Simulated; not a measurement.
# (KF)1(LiCl)3 [001] superlattice, started as rocksalt type, mode at Γ of 161.0i cm⁻¹, pattern of space group no. 99: energy from the parent against largest atomic shift, fitted and tested on a withheld row

System: (KF)1(LiCl)3 [001] superlattice, started as rocksalt type, mode at Γ of 161.0i cm⁻¹, pattern of space group no. 99, 3 Cl, 1 F, 1 K and 3 Li in the cell. Cell as run: a = 3.513, b = 3.513, c = 10.789 Å, angles 90.0, 90.0, 90.0°, 8 atoms. From the study “(KF)1(LiCl)3 [001] superlattice, started as rocksalt type: a soft mode frozen in”.

Method: DFT LDA, scalar-relativistic, plane waves, PAW. Settings shared by all rows: cutoff 420 eV. Each path keeps the symmetry of its pattern, so a lower phase may lie along a pattern not tried. The starting cell was built on a prototype and not taken from a measurement, so the phase need not exist.

Results; the value marked ? is withheld:

```tsv
largest atomic shift (Å)	energy from the parent (meV/atom)
0	0.00
0.04	-0.29
0.08	-1.16
0.14	?
0.22	-8.34
0.32	-16.27
0.45	-25.87
0.6	-19.73
```

Q: Fit the rows given and predict the energy from the parent at largest atomic shift = 0.14 Å.

**Law.** Measured from the parent, where it is zero, the energy is expanded in even powers of the amplitude, as for a mode whose two signs are alike. In symbols, E = c2 u² + c4 u⁴ + c6 u⁶, with energy from the parent in meV/atom.

**Fit.** Least squares on 6 rows gives c2 = -179.649, c4 = 140.541 and c6 = 572.884.

```tsv
largest atomic shift (Å)	computed	fit	computed − fit
0.04	-0.29	-0.287	-0.003
0.08	-1.16	-1.144	-0.016
0.22	-8.34	-8.301	-0.039
0.32	-16.27	-16.307	0.037
0.45	-25.87	-25.859	-0.011
0.6	-19.73	-19.731	0.001
```

The quadratic term is negative, so the parent is unstable along this mode; the fit's minimum lies at u = 0.502 Å, 27.2 meV/atom down.

**Prediction.** At largest atomic shift = 0.14 Å the law predicts -3.463 meV/atom. The computed value is -3.50 meV/atom, 0.037 below the prediction. The row lies between fitted rows, so this is an interpolation. The miss is 1.6 times the rms residual of the fit, 0.024.

Wall times in the study that this comes from, which may hold more runs than are used here (LDA, KLi3Cl3F, 8 atoms, cutoff 420 eV), all on 4 threads of Arm Neoverse V2, shared host:

| run | k-mesh | runs | wall time |
| --- | --- | --- | --- |
| SCF | 6×6×2 | 1 | 1.3 s |
| cell relaxation | 6×6×2 | 2 | 5.9 to 8 s each |
| cell relaxation | 8×8×2 | 1 | 8 s |
| DFPT phonons and Raman tensors | 8×8×2 | 1 | 2.9 min |
| SCF | 8×8×2 | 8 | 1.7 to 2.5 s each |

[Logs are printed without paths, hosts, clocks, repeated set-up lines and the standing remarks that a program may print on its own settings, such as how far it seeks lower states.]

[Hosts, paths, dates, database ids (printed as entryN), source tags and the programs' standing remarks are cut or masked in the printed files.]
